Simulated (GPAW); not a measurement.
**1T-PbI2 monolayer in an electric field**

How does 1T-PbI2 monolayer screen a perpendicular field?

Calculated with GPAW 26.7.0; GPAW, PAW setups; layer in a repeated cell with vacuum, relaxation of atoms and in-plane cell, in the first sound run; inputs show where later runs differ.

## 1. The starting structure

The cell holds 3 atoms: 2 I and 1 Pb. Its edges and angles: a = 4.660 Å, b = 4.660 Å, c = 15.789 Å, α = 90.0°, β = 90.0°, γ = 120.0°. Vacuum lies along c.

As a file:

```cif
data_structure
_symmetry_space_group_name_H-M 'P 1'
_symmetry_Int_Tables_number 1
_cell_length_a 4.6600
_cell_length_b 4.6600
_cell_length_c 15.7889
_cell_angle_alpha 90.000
_cell_angle_beta 90.000
_cell_angle_gamma 120.000
_cell_volume 296.93
loop_
_atom_site_label
_atom_site_type_symbol
_atom_site_fract_x
_atom_site_fract_y
_atom_site_fract_z
_atom_site_occupancy
I1 I 0.66667 0.33333 0.44335 1
Pb2 Pb 0.00000 0.00000 0.50000 1
I3 I 0.33333 0.66667 0.55665 1
```

## 2. Relaxing the atoms

Forces are removed first; all later runs use this geometry.

Input file run.py:

```python
import json
import numpy as np
from ase import Atoms
from ase.filters import FrechetCellFilter
from ase.optimize import BFGS
from gpaw import GPAW, PW

slab = Atoms(
    ['I', 'Pb', 'I'],
    positions=[
        [2.33000, 1.34523, 7.00000],
        [0.00000, 0.00000, 7.89443],
        [-0.00000, 2.69045, 8.78885]],
    cell=[[4.66, 0.0, 0.0], [-2.33, 4.03568, 0.0], [0.0, 0.0, 15.7889]],
    pbc=[True, True, True])

slab.calc = GPAW(mode=PW(600), xc='PBE', kpts={'size': (9, 9, 1), 'gamma': True},
                 occupations={'name': 'fermi-dirac', 'width': 0.05}, nbands='200%',
                 convergence={'density': 1e-05}, maxiter=200,
                 symmetry={'tolerance': 1e-3}, txt='slab.txt')
result = {}
# The in-plane cell is free; stress needs a cell that repeats along all three vectors
path = []
opt = BFGS(FrechetCellFilter(slab, mask=[1, 1, 0, 0, 0, 1]), maxstep=0.2)
opt.attach(lambda: path.append((slab.get_potential_energy(), slab.positions.tolist(), slab.get_forces().tolist())))
result['relaxed'] = bool(opt.run(fmax=0.02, steps=45))
result['path'] = path
result['cell'] = slab.cell.tolist()
print('in-plane lattice', slab.cell.cellpar().round(4)[[0, 1, 5]])
energy = slab.get_potential_energy()
fermi = slab.calc.get_fermi_level()
v = slab.calc.get_electrostatic_potential().mean((0, 1)) - fermi
n = slab.calc.get_pseudo_density().mean((0, 1))
L = slab.cell[2, 2]
z = np.arange(len(v)) * L / len(v)
low, high = slab.positions[:, 2].min(), slab.positions[:, 2].max()
below, above = np.interp([low - 4.8, high + 4.8], z, v)
slopes = [np.interp(x, z, np.gradient(v, z)) for x in (low - 4.8, high + 4.8)]
eps = np.array([[slab.calc.get_eigenvalues(k, s) for k in range(len(slab.calc.get_ibz_k_points()))]
                for s in range(slab.calc.get_number_of_spins())]) - fermi
top, bottom = eps[eps < 0].max(), eps[eps > 0].min()
dipole = slab.get_dipole_moment()[2]
print(f'energy {energy:.4f} eV, Fermi level {fermi:.4f} eV, dipole {dipole:.5f} e A')
print(f'potential 4.8 A off the faces, from the Fermi level: lower {below:.4f} eV, upper {above:.4f} eV')
print(f'slope of the potential there: lower {slopes[0]:.5f}, upper {slopes[1]:.5f} eV/A')
print(f'nearest levels on the mesh: {top:.4f} and {bottom:.4f} eV')
print('magnetic moment', round(slab.get_magnetic_moment(), 3))
result.update(energy=energy, fermi=fermi, dipole=dipole, below=below, above=above, slopes=slopes, edges=[top, bottom],
              z=z.tolist(), v=v.tolist(), n=n.tolist(), positions=slab.positions.tolist(),
              forces=slab.get_forces(apply_constraint=False).tolist(), moments=slab.get_magnetic_moments().tolist())
json.dump(result, open('result.json', 'w'))
```

Started as:

```console
OMP_NUM_THREADS=1 OPENBLAS_NUM_THREADS=1 python run.py
```

Output:

```text
Step          Energy          fmax
BFGS:    0       -4.924778        6.866209
BFGS:    1       -6.467068        4.498519
BFGS:    2       -8.024118        1.258481
BFGS:    3       -8.272228        0.681560
BFGS:    4       -8.320843        0.452228
BFGS:    5       -8.332690        0.375275
BFGS:    6       -8.353484        0.494101
BFGS:    7       -8.400644        0.702732
BFGS:    8       -8.485716        0.890832
BFGS:    9       -8.585071        0.890349
BFGS:   10       -8.706553        0.629023
BFGS:   11       -8.801668        0.044372
BFGS:   12       -8.802270        0.007563
in-plane lattice [  4.6664   4.6664 120.    ]
energy -8.8023 eV, Fermi level -1.6292 eV, dipole -0.00052 e A
potential 4.8 A off the faces, from the Fermi level: lower 5.3503 eV, upper 5.3513 eV
slope of the potential there: lower -0.00050, upper -0.00030 eV/A
nearest levels on the mesh: -1.1047 and 1.3937 eV
magnetic moment 0.0
```

The job ended after 15 min (1 thread of Arm Neoverse V1, shared host; peak memory 0.53 GiB).

This step gave:

| Property | Result |
| --- | --- |
| dipole along the normal | -5.17e-4 e·Å |
| levels nearest the Fermi level on the mesh | -1.105, 1.394 eV from the Fermi level |

The electrostatic potential energy of an electron (without an applied field's), less the Fermi level, planar mean by z:

```csv
z (Å),"electrostatic potential energy of an electron (without an applied field's), less the Fermi level, planar mean (eV)"
0.0,5.35
0.5,5.35
1.0,5.35
1.5,5.35
2.0,5.35
2.5,5.35
3.0,5.34
3.5,5.33
4.0,5.24
4.5,4.89
5.0,3.36
5.5,-2.28
6.0,-10.2
6.5,-4.79
7.0,-1.03
7.5,-6.28
8.0,-10.2
8.5,-3.10
9.0,-1.50
9.5,-8.26
10.0,-7.82
10.5,0.879
11.0,4.27
11.5,5.11
12.0,5.30
12.5,5.34
13.0,5.35
13.5,5.35
14.0,5.35
14.5,5.35
15.0,5.35
15.5,5.35
```

The pseudo valence density, planar mean oscillates, so the rows of the table below give means over windows of 1 Å about each position, cut where the curve ends. Its maxima inside the range that stand out by 2 % of the span (Å: e/Å³): 5.6: 0.203, 6.7: 0.233, 7.9: 0.685, 9.1: 0.233, 10.2: 0.203. Its minima: 6.0: 0.107, 7.0: 0.214, 8.8: 0.214, 9.8: 0.107.

Table of pseudo valence density, planar mean by z; means over each step:

```csv
z (Å),"pseudo valence density, planar mean (e/Å³)"
2,2.0e-5
3,3.8e-4
4,0.00751
5,0.0985
6,0.163
7,0.253
8,0.511
9,0.225
10,0.159
11,0.0637
12,0.00404
13,2.1e-4
14,1.0e-5
```

The relaxation lowered the energy of the cell by 3.88 eV (energies extrapolated to zero smearing; the optimiser's log prints free energies). The largest force left on a free atom is 0.0073 eV/Å.

## 3. Plane waves, PBE

The work function is the vacuum plateau of the electrostatic potential less the Fermi level; a dipole layer lets the two faces have plateaus of their own.

This step: GPAW, PAW setups; slab in vacuum (GPAW 26.7.0).

The cell differs from the one that the last finished run ended in (c 15.789 → 17.719 Å).

run.py: that of step 2 with these lines changed.

```diff
@@ -3,4 +3,2 @@
 from ase import Atoms
-from ase.filters import FrechetCellFilter
-from ase.optimize import BFGS
 from gpaw import GPAW, PW
@@ -10,21 +8,14 @@
     positions=[
-        [2.33000, 1.34523, 7.00000],
-        [0.00000, 0.00000, 7.89443],
-        [-0.00000, 2.69045, 8.78885]],
-    cell=[[4.66, 0.0, 0.0], [-2.33, 4.03568, 0.0], [0.0, 0.0, 15.7889]],
-    pbc=[True, True, True])
+        [2.33320, 1.34708, 7.00000],
+        [0.00000, -0.00000, 8.85939],
+        [-0.00000, 2.69414, 10.71878]],
+    cell=[[4.66639, -0.0, 0.0], [-2.3332, 4.04122, 0.0], [0.0, 0.0, 17.7188]],
+    pbc=[True, True, False])
 
-slab.calc = GPAW(mode=PW(600), xc='PBE', kpts={'size': (9, 9, 1), 'gamma': True},
+slab.calc = GPAW(mode=PW(400), xc='PBE', kpts={'size': (9, 9, 1), 'gamma': True},
                  occupations={'name': 'fermi-dirac', 'width': 0.05}, nbands='200%',
                  convergence={'density': 1e-05}, maxiter=200,
+                 poissonsolver={'dipolelayer': 'xy'},
                  symmetry={'tolerance': 1e-3}, txt='slab.txt')
 result = {}
-# The in-plane cell is free; stress needs a cell that repeats along all three vectors
-path = []
-opt = BFGS(FrechetCellFilter(slab, mask=[1, 1, 0, 0, 0, 1]), maxstep=0.2)
-opt.attach(lambda: path.append((slab.get_potential_energy(), slab.positions.tolist(), slab.get_forces().tolist())))
-result['relaxed'] = bool(opt.run(fmax=0.02, steps=45))
-result['path'] = path
-result['cell'] = slab.cell.tolist()
-print('in-plane lattice', slab.cell.cellpar().round(4)[[0, 1, 5]])
 energy = slab.get_potential_energy()
```

Output:

```text
energy -8.7211 eV, Fermi level -1.6041 eV, dipole -0.00019 e A
potential 4.8 A off the faces, from the Fermi level: lower 4.9192 eV, upper 4.9219 eV
slope of the potential there: lower -0.00011, upper 0.00011 eV/A
nearest levels on the mesh: -1.5360 and 0.9638 eV
magnetic moment 0.0
```

The job ended after 39 s (1 thread; peak memory 0.24 GiB).

Numbers from this step:

```yaml
dipole_along_the_normal: -1.86e-4 e·Å
levels_nearest_the_fermi_level_on_the_mesh: -1.536, 0.9638 eV from the Fermi level
upper_work_function: 4.922 eV
lower_work_function: 4.919 eV
upper_ionisation_energy: 6.458 eV
```

Table of electrostatic potential energy of an electron (without an applied field's), less the Fermi level, planar mean by z:

```csv
z (Å),"electrostatic potential energy of an electron (without an applied field's), less the Fermi level, planar mean (eV)"
0,4.92
1,4.92
2,4.92
3,4.92
4,4.91
5,4.80
6,2.71
7,-10.7
8,-1.55
9,-10.3
10,-2.17
11,-7.59
12,3.94
13,4.87
14,4.92
15,4.92
16,4.92
17,4.92
```

Pseudo valence density, planar mean against z:

z (Å), pseudo valence density, planar mean (e/Å³) and a bar from the least value:
```
     0.00      0.000 
     0.63      0.000 
     1.27      0.000 
     1.90      0.000 
     2.32      0.000 
     2.95      0.000 
     3.59      0.000 
     4.22      0.001 
     4.85      0.004 
     5.48      0.023 #
     6.12      0.123 ######
     6.54      0.206 ###########
     7.17      0.142 #######
     7.80      0.216 ###########
     8.44      0.375 ####################
     9.07      0.570 ##############################
     9.70      0.217 ###########
    10.34      0.218 ###########
    10.97      0.160 ########
    11.39      0.180 #########
    12.02      0.043 ##
    12.66      0.007 
    13.29      0.001 
    13.92      0.000 
    14.55      0.000 
    15.19      0.000 
    15.61      0.000 
    16.24      0.000 
    16.88      0.000 
    17.51      0.000
```

The layer is gapped, so the Fermi level lies somewhere inside the gap, set by smearing and numerics, and these work functions are no property of the material; the band edges below the vacuum level are. The potential is flat to 1.1e-4 eV/Å where it is read, so the vacuum is wide enough.

## 4. Field on

A uniform field along the normal polarises the slab; the atoms stay fixed, so this is the electronic response alone.

run.py: that of step 3 with these lines changed.

```diff
@@ -4,2 +4,3 @@
 from gpaw import GPAW, PW
+from gpaw.external import ConstantElectricField
 
@@ -18,2 +19,3 @@
                  poissonsolver={'dipolelayer': 'xy'},
+                 external=ConstantElectricField(-0.2, [0, 0, 1]),
                  symmetry={'tolerance': 1e-3}, txt='slab.txt')
```

Output:

```text
energy -8.7327 eV, Fermi level -1.6854 eV, dipole -0.11612 e A
potential 4.8 A off the faces, from the Fermi level: lower 4.4457 eV, upper 5.5602 eV
slope of the potential there: lower -0.00008, upper 0.00018 eV/A
nearest levels on the mesh: -1.4551 and 1.0431 eV
magnetic moment 0.0
```

The job ended after 2.2 min (1 thread; peak memory 0.37 GiB).

Numbers from this step:

```yaml
dipole_along_the_normal: -0.1161 e·Å
levels_nearest_the_fermi_level_on_the_mesh: -1.455, 1.043 eV from the Fermi level
potential_below_the_slab_the_applied_field_s_own_ramp_left_out: 4.446 eV from the Fermi level
potential_above_the_slab_the_applied_field_s_own_ramp_left_out: 5.560 eV from the Fermi level
```

Table of electrostatic potential energy of an electron (without an applied field's), less the Fermi level, planar mean by z:

```csv
z (Å),"electrostatic potential energy of an electron (without an applied field's), less the Fermi level, planar mean (eV)"
0,5.00
1,4.45
2,4.45
3,4.45
4,4.44
5,4.34
6,2.31
7,-11.0
8,-1.62
9,-10.2
10,-1.88
11,-7.13
12,4.54
13,5.50
14,5.56
15,5.56
16,5.56
17,5.56
```

Force by atom:

```csv
atom,x (eV/Å),y (eV/Å),z (eV/Å),size
I1,0.0000,0.0000,0.0303,0.0303
Pb2,0.0000,0.0000,-0.0784,0.0784
I3,0.0000,0.0000,0.0481,0.0481
```

The dipole is now -0.116 e Å, against -1.9e-4 in the run without a field.

## 5. Field on

run.py: that of step 4 with these lines changed.

```diff
@@ -19,3 +19,3 @@
                  poissonsolver={'dipolelayer': 'xy'},
-                 external=ConstantElectricField(-0.2, [0, 0, 1]),
+                 external=ConstantElectricField(-0.1, [0, 0, 1]),
                  symmetry={'tolerance': 1e-3}, txt='slab.txt')
```

Output:

```text
energy -8.7240 eV, Fermi level -1.7095 eV, dipole -0.05805 e A
potential 4.8 A off the faces, from the Fermi level: lower 4.7476 eV, upper 5.3049 eV
slope of the potential there: lower -0.00010, upper 0.00015 eV/A
nearest levels on the mesh: -1.4306 and 1.0687 eV
magnetic moment 0.0
```

Wall time 1.9 min (1 thread); peak memory 0.37 GiB.

Numbers from this step:

```
dipole along the normal                                         : -0.05805 e·Å
levels nearest the Fermi level on the mesh                      : -1.431, 1.069 eV from the Fermi level
potential below the slab, the applied field's own ramp left out : 4.748 eV from the Fermi level
potential above the slab, the applied field's own ramp left out : 5.305 eV from the Fermi level
```

Electrostatic potential energy of an electron (without an applied field's), less the Fermi level, planar mean against z:

```csv
z (Å),"electrostatic potential energy of an electron (without an applied field's), less the Fermi level, planar mean (eV)"
0,5.03
1,4.75
2,4.75
3,4.75
4,4.74
5,4.64
6,2.58
7,-10.8
8,-1.52
9,-10.2
10,-1.96
11,-7.29
12,4.30
13,5.25
14,5.30
15,5.30
16,5.30
17,5.30
```

The dipole is now -0.0581 e Å, against -1.9e-4 in the run without a field.

## 6. In a field

run.py: that of step 5 with these lines changed.

```diff
@@ -19,3 +19,3 @@
                  poissonsolver={'dipolelayer': 'xy'},
-                 external=ConstantElectricField(-0.1, [0, 0, 1]),
+                 external=ConstantElectricField(-0.05, [0, 0, 1]),
                  symmetry={'tolerance': 1e-3}, txt='slab.txt')
```

Output:

```text
energy -8.7218 eV, Fermi level -1.7160 eV, dipole -0.02903 e A
potential 4.8 A off the faces, from the Fermi level: lower 4.8933 eV, upper 5.1719 eV
slope of the potential there: lower -0.00011, upper 0.00014 eV/A
nearest levels on the mesh: -1.4241 and 1.0756 eV
magnetic moment 0.0
```

Run time: 1.9 min. Hardware: 1 thread; peak memory 0.37 GiB.

## 7. Field on

run.py: that of step 6 with these lines changed.

```diff
@@ -19,3 +19,3 @@
                  poissonsolver={'dipolelayer': 'xy'},
-                 external=ConstantElectricField(-0.05, [0, 0, 1]),
+                 external=ConstantElectricField(0.05, [0, 0, 1]),
                  symmetry={'tolerance': 1e-3}, txt='slab.txt')
```

Output:

```text
energy -8.7218 eV, Fermi level -1.7160 eV, dipole 0.02903 e A
potential 4.8 A off the faces, from the Fermi level: lower 5.1718 eV, upper 4.8932 eV
slope of the potential there: lower -0.00014, upper 0.00011 eV/A
nearest levels on the mesh: -1.4241 and 1.0756 eV
magnetic moment 0.0
```

Wall time 1.9 min (1 thread); peak memory 0.37 GiB.

## 8. Field on

run.py: that of step 7 with these lines changed.

```diff
@@ -19,3 +19,3 @@
                  poissonsolver={'dipolelayer': 'xy'},
-                 external=ConstantElectricField(0.05, [0, 0, 1]),
+                 external=ConstantElectricField(0.1, [0, 0, 1]),
                  symmetry={'tolerance': 1e-3}, txt='slab.txt')
```

Output:

```text
energy -8.7240 eV, Fermi level -1.7094 eV, dipole 0.05806 e A
potential 4.8 A off the faces, from the Fermi level: lower 5.3048 eV, upper 4.7475 eV
slope of the potential there: lower -0.00015, upper 0.00010 eV/A
nearest levels on the mesh: -1.4307 and 1.0686 eV
magnetic moment 0.0
```

Run time: 1.9 min. Hardware: 1 thread; peak memory 0.37 GiB.

The dipole is now 0.0581 e Å, against -1.9e-4 in the run without a field.

## 9. In a field

run.py: that of step 8 with these lines changed.

```diff
@@ -19,3 +19,3 @@
                  poissonsolver={'dipolelayer': 'xy'},
-                 external=ConstantElectricField(0.1, [0, 0, 1]),
+                 external=ConstantElectricField(0.2, [0, 0, 1]),
                  symmetry={'tolerance': 1e-3}, txt='slab.txt')
```

Output:

```text
energy -8.7327 eV, Fermi level -1.6852 eV, dipole 0.11612 e A
potential 4.8 A off the faces, from the Fermi level: lower 5.5600 eV, upper 4.4455 eV
slope of the potential there: lower -0.00018, upper 0.00008 eV/A
nearest levels on the mesh: -1.4553 and 1.0429 eV
magnetic moment 0.0
```

The job ended after 2.2 min (1 thread; peak memory 0.37 GiB).

The dipole is now 0.116 e Å, against -1.9e-4 in the run without a field.

(Continued in part 2 of 2.)

[Logs are printed without paths, hosts, clocks, repeated set-up lines and the standing remarks that a program may print on its own settings, such as how far it seeks lower states.]

[Hosts, paths, dates, database ids (printed as entryN), source tags and the programs' standing remarks are cut or masked in the printed files.]
